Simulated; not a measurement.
# The stack of Zr2CS2 MXene under blue phosphorene, shifted by two thirds of the diagonal under a gate

How does the stack of Zr2CS2 MXene under blue phosphorene, shifted by two thirds of the diagonal take up charge from its gate?

Method: plane-wave DFT, PBE-D3(BJ), built-in PAW.

This is a report of a sequence of runs, with most program output left out.

## 1. Set-up

The cell holds 7 atoms: 2 S, 2 Zr, 1 C and 2 P. Its edges and angles: a = 3.284 Å, b = 3.284 Å, c = 52.160 Å, α = 90.0°, β = 90.0°, γ = 120.0°. Regions: layer 1: Zr2CS2 MXene, 5 atoms (2 S, 2 Zr and 1 C); layer 2: blue phosphorene, 2 atoms (2 P). Vacuum lies along c.

## 2. Relaxation

The starting cell is a guess, so the in-plane lattice and the atoms are relaxed first, with the slab cut off from its images along the normal.

Contents of input.yaml:

```yaml
crystal:
  lattice:
    - [3.2845, 0.0, 0.0]
    - [-1.64225, 2.8444604387, 0.0]
    - [0.0, 0.0, 52.1602985317]
  atoms:
    - { symbol: S, position: [0.3333333333, 0.6666666667, 0.3987707238] }
    - { symbol: Zr, position: [0.6666666667, 0.3333333333, 0.4335174094] }
    - { symbol: C, position: [0.0, 0.0, 0.4583974773] }
    - { symbol: Zr, position: [0.3333333333, 0.6666666667, 0.4832775454] }
    - { symbol: S, position: [0.6666666667, 0.3333333333, 0.5180242309] }
    - { symbol: P, position: [0.3333333333, 0.6666666667, 0.5774564061] }
    - { symbol: P, position: [0.0, 0.0, 0.6012292762] }
  periodic: [true, true, false]
kpoints:
  mp_grid: { grid: [12, 12, 1] }
hamiltonian:
  xc: pbe
  dispersion: d3bj
scf:
  occupations: { method: fermi_dirac, width: 0.05 }
  convergence: { dr2_threshold: 1.0e-09 }
relax:
  f_tol: 0.004
  max_steps: 90
  cell: {}
output:
  write_potential: true
  write_density: true
  volumetric_format: npy
```

Started as:

```console
$ dft run input.yaml --threads 4 --pin off --max-ram 12288MiB --backend cpu --events-out ev --progress --plain --runs-dir out
```

Run time: 2.2 min. Hardware: 4 threads of Arm Neoverse V1, shared host; peak memory 0.96 GiB.

The steps of the relaxation:

```
step  energy less that of the first step (eV)  largest force component (eV/Å)  volume (Å³)
   1                                   0.0000                          2.1880       487.31
   2                                  -0.3880                          1.2725       510.45
   3                                  -0.4689                          0.7374       525.53
   4                                  -0.5254                          0.2096       520.17
   5                                  -0.5342                          0.3386       523.26
   6                                  -0.5389                          0.1920       523.88
   7                                  -0.5406                          0.1105       523.81
   8                                  -0.5410                          0.0498       523.55
   9                                  -0.5413                          0.0036       523.70
 10*                                  -0.5462                          0.0024       523.70
  11                                  -0.5462                          0.0045       524.05
  12                                  -0.5462                          0.0001       524.02
 13*                                  -0.5463                          0.0001       524.02
```

Relaxation steps marked * repeat the geometry before them on a plane-wave basis chosen anew for their cell, so energy and pressure can jump there.

Forces are held to the 6 operations that the run works with; a distortion that breaks them can't arise in this run.

| cell as run | before | after | change |
| --- | --- | --- | --- |
| a (Å) | 3.284 | 3.406 | +3.7 % |
| b (Å) | 3.284 | 3.406 | +3.7 % |

The atoms that moved most (Å, along periodic axes as changes of fractional coordinates times the final cell, across vacuum about the mean position):

```csv
atom,dx,dy,dz,length
P7,0.000,0.000,-0.613,0.613
P6,0.000,0.000,-0.562,0.562
S1,0.000,0.000,0.431,0.431
C3,0.000,0.000,0.251,0.251
Zr4,0.000,0.000,0.245,0.245
Zr2,0.000,0.000,0.193,0.193
S5,0.000,0.000,0.054,0.054
```

Numbers from this step:

* energy at zero smearing: -11942.1735 eV

The lattice constant a goes from 3.284 to 3.406 Å.

## 3. Gated layer, added electrons 0, start network

The slab is cut off from its images along the normal. A charged sheet stands for each gate, the layer takes the opposite charge, and a barrier ahead of the sheet keeps electrons from leaking to it. The uncharged case sets the zero; a dense mesh is needed because few carriers fill a small part of the zone.

The cell differs from the one that the last finished run ended in (c 52.160 → 50.116 Å).

Contents of input.yaml:

```yaml
crystal:
  lattice:
    - [3.4059444375, 0.0, 0.0]
    - [-1.7029722188, 2.9496344068, 0.0]
    - [0.0, 0.0, 50.1161881595]
  atoms:
    - { symbol: S, position: [0.3333333333, 0.6666666667, 0.4050587394] }
    - { symbol: Zr, position: [0.6666666667, 0.3333333333, 0.4364659724] }
    - { symbol: C, position: [0.0, 0.0, 0.4635221521] }
    - { symbol: Zr, position: [0.3333333333, 0.6666666667, 0.4893003221] }
    - { symbol: S, position: [0.6666666667, 0.3333333333, 0.5216546998] }
    - { symbol: P, position: [0.3333333333, 0.6666666667, 0.5712119125] }
    - { symbol: P, position: [0.0, 0.0, 0.5949412606] }
  periodic: [true, true, false]
  symmetry: { detect: true }
kpoints:
  mp_grid: { grid: [66, 66, 1] }
  band_path:
    path: [[0, 0, 0], [0.5, 0, 0], [0.33333333, 0.33333333, 0], [0, 0, 0]]
    npoints: 16
hamiltonian:
  xc: pbe
  dispersion: d3bj
scf:
  occupations: { method: fermi_dirac, width: 0.05 }
  convergence: { dr2_threshold: 1.0e-10 }
output:
  forces: true
  eigenvalues: true
  dos: { projected: true, e_range: [-3, 3], de: 0.01 }
  write_potential: true
  write_density: true
  volumetric_format: npy
  elf: true
external_charges:
  - { charge: 0, barrier: 10, axis: 3, height: 32.816, sigma: 0.25 }
```

The job ended after 5.2 min (4 threads; peak memory 4.3 GiB; 21 min of CPU time).

Numbers from this step:

```
energy at zero smearing                                                             : -11942.1623 eV
potential beyond the upper barrier and gate, less the barrier, from the Fermi level : 5.048 eV
```

Running mean over a fixed 2.6 Å (it still follows the layers) of the planar mean; beyond a gate it holds the 10 eV model barrier. Electron's electrostatic potential energy less the Fermi level against z:

z (Å), electron's electrostatic potential energy less the Fermi level (eV) and a bar from the least value:
```
        4        6.1 ###################
        6        6.1 ###################
        8        6.1 ###################
       10        6.1 ###################
       12        6.1 ###################
       14        6.1 ###################
       16        6.1 ###################
       18        5.9 ###################
       20       -1.6 ##########
       22       -9.1 
       24       -9.4 
       26       -4.7 ######
       28       -3.8 #######
       30       -5.6 #####
       32        6.5 ####################
       34       14.3 #############################
       36       15.0 ##############################
       38       15.0 ##############################
       40       15.0 ##############################
       42       15.0 ##############################
       44       15.0 ##############################
       46       15.0 ##############################
```

The density of states has structure finer than the step of the table below, so its rows give means over 0.2 eV, whole bins alone (the curve runs from -3 to 1.99 eV). Peaks (eV: height): -2.85: 9.21, -2.68: 11.8, -2.61: 11.7, -2.47: 12.7, -2.41: 9.10, -2.19: 8.49, -1.89: 9.72.

Density of states against energy, zero at the Fermi level; means over each step:

```
energy (eV)  density of states (states/eV a cell)
       -2.8                                  6.70
       -2.6                                  9.65
       -2.4                                  8.22
       -2.2                                  5.58
       -2.0                                  5.41
       -1.8                                  4.66
       -1.6                                  5.58
       -1.4                                  6.21
       -1.2                                  4.69
       -1.0                                  3.91
       -0.8                                  3.50
       -0.6                                  1.94
       -0.4                                  1.82
       -0.2                                  1.76
        0.0                                  1.56
        0.2                                  1.53
        0.4                                  1.39
        0.6                                  1.04
        0.8                                  1.14
        1.0                                  1.61
        1.2                                  2.42
        1.4                                  2.35
        1.6                                  2.63
        1.8                                  2.26
```

Projected DOS per atom over height of the atomic layer and energy from the Fermi level. Layers: S Zr C Zr S P P from below.

Values in states/eV, 22 rows by 7 columns, each cell a mean:
```
0.08 0.36 0.07 0.41 0.10 0.34 0.33
0.13 0.58 0.12 0.64 0.16 0.49 0.48
0.13 0.51 0.11 0.54 0.15 0.38 0.35
0.14 0.49 0.11 0.58 0.15 0.37 0.33
0.14 0.38 0.10 0.43 0.12 0.13 0.11
0.14 0.33 0.10 0.35 0.11 0.02 0.03
0.15 0.29 0.10 0.30 0.10 0.02 0.03
0.24 0.30 0.16 0.28 0.21 0.19 0.18
0.24 0.27 0.16 0.26 0.21 0.18 0.17
0.24 0.24 0.15 0.26 0.21 0.30 0.27
0.24 0.19 0.14 0.23 0.22 0.40 0.38
0.40 0.13 0.27 0.17 0.36 0.40 0.39
1.07 0.26 0.52 0.33 0.63 0.45 0.48
1.15 0.29 0.52 0.31 0.66 0.45 0.50
1.47 0.43 0.63 0.53 1.29 0.52 0.58
1.43 0.51 0.57 0.64 1.68 0.60 0.49
1.31 0.55 0.45 0.46 1.17 0.25 0.28
1.33 0.77 0.79 0.60 1.22 0.27 0.38
1.33 0.91 1.25 0.68 0.92 0.26 0.36
1.65 1.55 2.17 1.24 1.14 0.31 0.54
1.16 1.41 2.14 1.27 1.24 0.38 0.58
0.95 0.59 0.84 0.80 1.29 0.57 0.97
```
Columns: height of the atomic layer (Å) from 20.3 to 29.8 (not evenly spaced); rows upwards: energy from the Fermi level (eV) from -2.98 to 1.97.

Electronic bands along the path, in eV, zero at the Fermi level:

| point | band 22 | band 23 | band 24 | band 25 | band 26 | band 27 | band 28 | band 29 |
| --- | --- | --- | --- | --- | --- | --- | --- | --- |
| Γ | -1.29 | 0.30 | 0.30 | 0.37 | 1.28 | 1.28 | 1.51 | 1.95 |
| halfway | -1.51 | -1.05 | -0.71 | -0.40 | 0.23 | 1.36 | 2.53 | 2.72 |
| M | -1.70 | -1.69 | -1.23 | -0.61 | -0.50 | 1.00 | 2.34 | 3.20 |
| halfway | -2.25 | -2.11 | -1.50 | -1.46 | 0.78 | 2.51 | 2.92 | 3.16 |
| K | -2.21 | -2.21 | -2.19 | -1.61 | 1.77 | 2.37 | 2.62 | 2.82 |
| halfway | -1.84 | -1.56 | -1.13 | -0.37 | 1.22 | 1.39 | 2.58 | 3.07 |
| Γ | -1.29 | 0.30 | 0.30 | 0.37 | 1.28 | 1.28 | 1.51 | 1.95 |

Electrostatic potential energy in the ca plane at fractional y = 0.667, with atoms of S and Zr and P within 0.2 Å of it. With pseudopotentials it is smooth inside the atoms' cores, unlike the true potential.

Values in eV, 5 rows by 16 columns, each cell a mean:
```
  1   1   1   1   0  -1  -7 -17  -8  -5  -6  -8  -4  -3  -6 -10
  1   1   1   1   0  -4  -8 -12  -7 -10 -12  -6  -3  -5  -9  -8
  1   1   1   1  -1 -27 -26  -5  -5 -35 -47  -7  -2 -24 -43  -6
  1   1   1   0  -2 -32 -30  -5  -6 -43 -55  -9  -2 -32 -54  -7
  1   1   1   1   0 -12 -13  -9  -6 -18 -24  -6  -2 -10 -19  -6
```
Columns run along c (16.0 Å, from fractional 0.29 to 0.61 of the cell; values clipped at the 3rd and 97th percentile), rows up along a (3.4 Å). Atoms in or near the plane, at fractional coordinates: S at (0.41, 0.33), Zr at (0.49, 0.33), P at (0.57, 0.33).

Valence density in the ca plane at fractional y = 0.667, with atoms of S and Zr and P within 0.2 Å of it. It is the smooth field of the valence electrons, not physical close to the nuclei.

Ten steps, logarithmic in the rise over the least value, from '0' (0.0 e/Å³) to '9' (3.9 e/Å³), each cell a mean:
```
00000000000000000123334455555443344555322233
00000000000000000112333455555543334555422223
00000000000000000123444444444444444554322334
00000000000000001346665443334467764443223455
00000000000000002467776533333589986332234665
00000000000000012576466543233699997422235652
00000000000000012467676533233699996322235654
00000000000000001356776433333578875433224566
00000000000000001235554444444445544444322345
```
Columns run along c (16.0 Å, from fractional 0.26 to 0.58 of the cell), rows up along a (3.4 Å). Atoms in or near the plane, at fractional coordinates: S at (0.41, 0.33), Zr at (0.49, 0.33), P at (0.57, 0.33).

ELF in the ca plane at fractional y = 0.667, with atoms of S and Zr and P within 0.2 Å of it. It is the smooth field of the valence electrons, not physical close to the nuclei.

Ten even steps from '0' (0.00) to '9' (0.95), each cell a mean:
```
12332122236752125788741123466777641000000000
01111123236763225788741012356788742000000000
45664111136631113687631245666676531000000000
88888511134224542355312788876543100000000000
98668742122158785111016984475310000000000000
97116753221275167100018960034210000000000000
98337752221177476111017971155310000000000000
99888631123137873133114887776421000000000000
67886311135422222576511467776655310000000000
```
Columns run along c (16.0 Å, from fractional 0.39 to 0.71 of the cell), rows up along a (3.4 Å). Atoms in or near the plane, at fractional coordinates: S at (0.41, 0.33), Zr at (0.49, 0.33), P at (0.57, 0.33).

There is no gap.

## 4. Gated layer, added electrons 0.5×10¹³ per cm², start atoms

input.yaml, as its differences from that of step 3:

```diff
@@ -15,7 +15,5 @@
   symmetry: { detect: true }
+total_charge: -0.005023
 kpoints:
   mp_grid: { grid: [66, 66, 1] }
-  band_path:
-    path: [[0, 0, 0], [0.5, 0, 0], [0.33333333, 0.33333333, 0], [0, 0, 0]]
-    npoints: 16
 hamiltonian:
@@ -29,3 +27,2 @@
   eigenvalues: true
-  dos: { projected: true, e_range: [-3, 3], de: 0.01 }
   write_potential: true
@@ -33,4 +30,4 @@
   volumetric_format: npy
-  elf: true
 external_charges:
   - { charge: 0, barrier: 10, axis: 3, height: 32.816, sigma: 0.25 }
+  - { charge: 0.005023, axis: 3, height: 34.316, sigma: 0.42 }
```

Wall time 5.8 min (4 threads); peak memory 4.3 GiB.

Numbers from this step:

```yaml
energy_at_zero_smearing: -11942.1870 eV
potential_beyond_the_upper_barrier_and_gate_less_the_barrier_from_the_fermi_level: 4.742 eV
```

Against the uncharged case this takes +0.31 V.

## 5. Gated layer, added electrons -0.5×10¹³ per cm², start atoms

input.yaml, as its differences from that of step 4:

```diff
@@ -15,3 +15,3 @@
   symmetry: { detect: true }
-total_charge: -0.005023
+total_charge: 0.005023
 kpoints:
@@ -32,2 +32,2 @@
   - { charge: 0, barrier: 10, axis: 3, height: 32.816, sigma: 0.25 }
-  - { charge: 0.005023, axis: 3, height: 34.316, sigma: 0.42 }
+  - { charge: -0.005023, axis: 3, height: 34.316, sigma: 0.42 }
```

The job ended after 5.7 min (4 threads; peak memory 4.2 GiB).

Against the uncharged case this takes -0.31 V.

## 6. Gated layer, added electrons 2×10¹³ per cm², start atoms

input.yaml, as its differences from that of step 5:

```diff
@@ -15,3 +15,3 @@
   symmetry: { detect: true }
-total_charge: 0.005023
+total_charge: -0.020093
 kpoints:
@@ -32,2 +32,2 @@
   - { charge: 0, barrier: 10, axis: 3, height: 32.816, sigma: 0.25 }
-  - { charge: -0.005023, axis: 3, height: 34.316, sigma: 0.42 }
+  - { charge: 0.020093, axis: 3, height: 34.316, sigma: 0.42 }
```

It took 5.7 min on 4 threads; peak memory 4.3 GiB.

Against the uncharged case this takes +1.22 V.

## 7. Gated layer, added electrons -2×10¹³ per cm², start atoms

input.yaml, as its differences from that of step 6:

```diff
@@ -15,3 +15,3 @@
   symmetry: { detect: true }
-total_charge: -0.020093
+total_charge: 0.020093
 kpoints:
@@ -32,2 +32,2 @@
   - { charge: 0, barrier: 10, axis: 3, height: 32.816, sigma: 0.25 }
-  - { charge: 0.020093, axis: 3, height: 34.316, sigma: 0.42 }
+  - { charge: -0.020093, axis: 3, height: 34.316, sigma: 0.42 }
```

It took 5.6 min on 4 threads; peak memory 4.2 GiB.

Against the uncharged case this takes -1.23 V.

## 8. Gated layer, added electrons 6×10¹³ per cm²

input.yaml, as its differences from that of step 7:

```diff
@@ -15,5 +15,8 @@
   symmetry: { detect: true }
-total_charge: 0.020093
+total_charge: -0.060278
 kpoints:
   mp_grid: { grid: [66, 66, 1] }
+  band_path:
+    path: [[0, 0, 0], [0.5, 0, 0], [0.33333333, 0.33333333, 0], [0, 0, 0]]
+    npoints: 16
 hamiltonian:
@@ -27,2 +30,3 @@
   eigenvalues: true
+  dos: { projected: true, e_range: [-3, 3], de: 0.01 }
   write_potential: true
@@ -30,4 +34,5 @@
   volumetric_format: npy
+  elf: true
 external_charges:
   - { charge: 0, barrier: 10, axis: 3, height: 32.816, sigma: 0.25 }
-  - { charge: -0.020093, axis: 3, height: 34.316, sigma: 0.42 }
+  - { charge: 0.060278, axis: 3, height: 34.316, sigma: 0.42 }
```

It took 6 min on 4 threads; peak memory 4.3 GiB; 24 min of CPU time.

Against the uncharged case this takes +3.63 V.

(Continued in part 2 of 2.)

[Logs are printed without paths, hosts, clocks, repeated set-up lines and the standing remarks that a program may print on its own settings, such as how far it seeks lower states.]

[Hosts, paths, dates, database ids (printed as entryN), source tags and the programs' standing remarks are cut or masked in the printed files.]

[Maps of the electrostatic potential energy from the program leave out the sawtooth potential of an applied field or a dipole correction, so their vacuum need not be flat; planar profiles and work functions include it.]
